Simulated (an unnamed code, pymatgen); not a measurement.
# CaTi2Ga2: calculated diffraction lines

Space group C2/m (no. 12), a = 5.8449 Å, b = 5.8336 Å, c = 6.7162 Å, β = 115.78°.

| site | atom | x | y | z |
| --- | --- | --- | --- | --- |
| 4i | Ga | 0.6069 | 0 | 0.2138 |
| 4h | Ti | 0 | 0.7501 | 1/2 |
| 2a | Ca | 0 | 0 | 0 |

The structure is made up (other elements in a known structure type) and was relaxed with DFT (PBE) in that symmetry; it need not be stable.

Predict the lines for Mo Kα (mean) X-rays, λ = 0.71073 Å, 2° to 30° (the 25 strongest lines), with isotropic B of 0.86 Å² (Ga), 0.94 Å² (Ti) and 0.82 Å² (Ca).

| 2θ (°) | d (Å) | I | hkl |
| --- | --- | --- | --- |
| 10.435 | 3.9077 | 35.8 | 110 |
| 10.436 | 3.9074 | 35.9 | 1 1 -1 |
| 13.969 | 2.9224 | 15.0 | 2 0 -1 |
| 13.996 | 2.9168 | 14.9 | 020 |
| 14.152 | 2.8848 | 36.6 | 111 |
| 14.154 | 2.8844 | 36.6 | 1 1 -2 |
| 15.522 | 2.6315 | 36.9 | 200 |
| 15.524 | 2.6311 | 37.0 | 2 0 -2 |
| 15.548 | 2.6272 | 73.6 | 021 |
| 19.471 | 2.1015 | 22.5 | 201 |
| 19.474 | 2.1012 | 22.5 | 2 0 -3 |
| 19.492 | 2.0993 | 44.8 | 022 |
| 19.605 | 2.0873 | 45.0 | 112 |
| 19.607 | 2.0871 | 44.9 | 1 1 -3 |
| 19.824 | 2.0645 | 100.0 | 2 2 -1 |
| 20.307 | 2.0158 | 12.2 | 003 |
| 27.189 | 1.5119 | 11.0 | 004 |
| 28.007 | 1.4686 | 13.9 | 311 |
| 28.011 | 1.4684 | 13.9 | 3 1 -4 |
| 28.036 | 1.4671 | 13.8 | 132 |
| 28.037 | 1.4670 | 13.9 | 1 3 -3 |
| 28.151 | 1.4612 | 15.4 | 4 0 -2 |
| 28.206 | 1.4584 | 15.2 | 040 |
| 28.526 | 1.4424 | 7.7 | 222 |
| 28.529 | 1.4422 | 7.7 | 2 2 -4 |

The strongest lines are 2 2 -1 at 19.82°, 021 at 15.55° and 112 at 19.61°. Calculated with pymatgen: kinematic powder X-ray diffraction, neutral independent atoms without anomalous dispersion, Lorentz-polarisation factor of an unpolarised beam without monochromator.

Intensity goes as |F|² × multiplicity × Lorentz-polarisation factor, with F = Σ f exp(−B s²) × Σ exp 2πi(hx + ky + lz) over the elements, s = sin θ/λ (f in electrons):

| hkl | s (Å⁻¹) | Ga: f·T × phase sum | Ti: f·T × phase sum | Ca: f·T × phase sum | abs F | m | LP | I |
| --- | --- | --- | --- | --- | --- | --- | --- | --- |
| 2 2 -1 | 0.242 | 22.27 × (4.00) | 13.96 × (4.00) | 12.50 × (2.00) | 169.9 | 4 | 64.6 | 100.0 |
| 2 0 -1 | 0.171 | 25.36 × (4.00) | 16.50 × (-4.00) | 14.76 × (2.00) | 65.0 | 2 | 132.3 | 15.0 |
| 201 | 0.238 | 22.46 × (-3.59) | 14.11 × (-4.00) | 12.63 × (2.00) | 111.9 | 2 | 67.0 | 22.5 |

For 2 2 -1, |F| is 100 % of what all atoms in phase would give; for 2 0 -1 it is 33 %.

Q: Which lines appear with neutrons of λ = 1.909 Å between 0° and 80°, and how strong are they (lines of intensity 2 or more; isotropic B of 1.08 Å² (Ga), 1.12 Å² (Ti) and 1.42 Å² (Ca))?

```tsv
2θ (°)	d (Å)	I	hkl
18.162	6.0475	100.0	001
28.277	3.9077	17.1	110
28.279	3.9074	17.1	1 1 -1
36.802	3.0238	26.4	002
38.127	2.9224	71.8	2 0 -1
38.203	2.9168	71.5	020
38.644	2.8848	24.5	111
38.648	2.8844	24.4	1 1 -2
54.425	2.0873	38.2	112
54.431	2.0871	38.2	1 1 -3
55.077	2.0645	16.0	2 2 -1
58.488	1.9538	20.5	220
58.492	1.9537	20.5	2 2 -2
63.000	1.8268	3.8	3 1 -1
63.003	1.8267	3.9	3 1 -2
63.107	1.8240	3.8	130
63.108	1.8240	3.9	1 3 -1
68.084	1.7051	17.1	221
68.092	1.7049	17.1	2 2 -3
69.244	1.6800	8.3	310
69.253	1.6798	8.2	3 1 -3
69.348	1.6778	8.2	131
69.351	1.6777	8.2	1 3 -2
70.224	1.6595	4.5	202
70.236	1.6592	4.5	2 0 -4
70.280	1.6583	9.1	023
```

The strongest lines are 001 at 18.16°, 2 0 -1 at 38.13° and 020 at 38.20°. These are simulated lines (pymatgen; kinematic powder neutron diffraction, constant wavelength, bound coherent scattering lengths of natural elements, Lorentz factor 1/(sin² θ cos θ), nuclear scattering alone).

Intensity goes as |F|² × multiplicity × Lorentz factor, with F = Σ b exp(−B s²) × Σ exp 2πi(hx + ky + lz) over the elements, s = sin θ/λ (b in fm):

| hkl | s (Å⁻¹) | Ga: b·T × phase sum | Ti: b·T × phase sum | Ca: b·T × phase sum | abs F | m | L | I |
| --- | --- | --- | --- | --- | --- | --- | --- | --- |
| 001 | 0.083 | 7.23 × (0.90) | -3.41 × (-4.00) | 4.65 × (2.00) | 29.5 | 2 | 40.7 | 100.0 |
| 110 | 0.128 | 7.16 × (-3.13) | -3.38 × (0.00) | 4.59 × (2.00) | 13.2 | 4 | 17.3 | 17.1 |
| 3 1 -1 | 0.274 | 6.72 × (-3.13) | -3.16 × (0.00) | 4.23 × (2.00) | 12.6 | 4 | 4.3 | 3.8 |

For 001, |F| is 57 % of what all atoms in phase would give; for 3 1 -1 it is 26 %.

Scattering powers: Ga Z = 31, b = 7.288 fm, Ti Z = 22, b = -3.438 fm and Ca Z = 20, b = 4.7 fm. Ti scatters neutrons with a negative length.

Measured cost of the runs behind these results (CaTi2Ga2), all on 4 threads of Arm Neoverse V1, shared host:

| program | run | level | atoms | k-mesh | cutoff | wall time |
| --- | --- | --- | --- | --- | --- | --- |
| pymatgen | X-ray powder pattern | – | – | – | – | 1.8 s |
| pymatgen | neutron powder pattern | – | – | – | – | 1.5 s |
| unnamed code | cell relaxation | PBE | 5 | 7×7×5 | 420 eV | 42 s |

[Logs are printed without paths, hosts, clocks, repeated set-up lines and the standing remarks that a program may print on its own settings, such as how far it seeks lower states.]

[A formula made up here can match a known compound.]
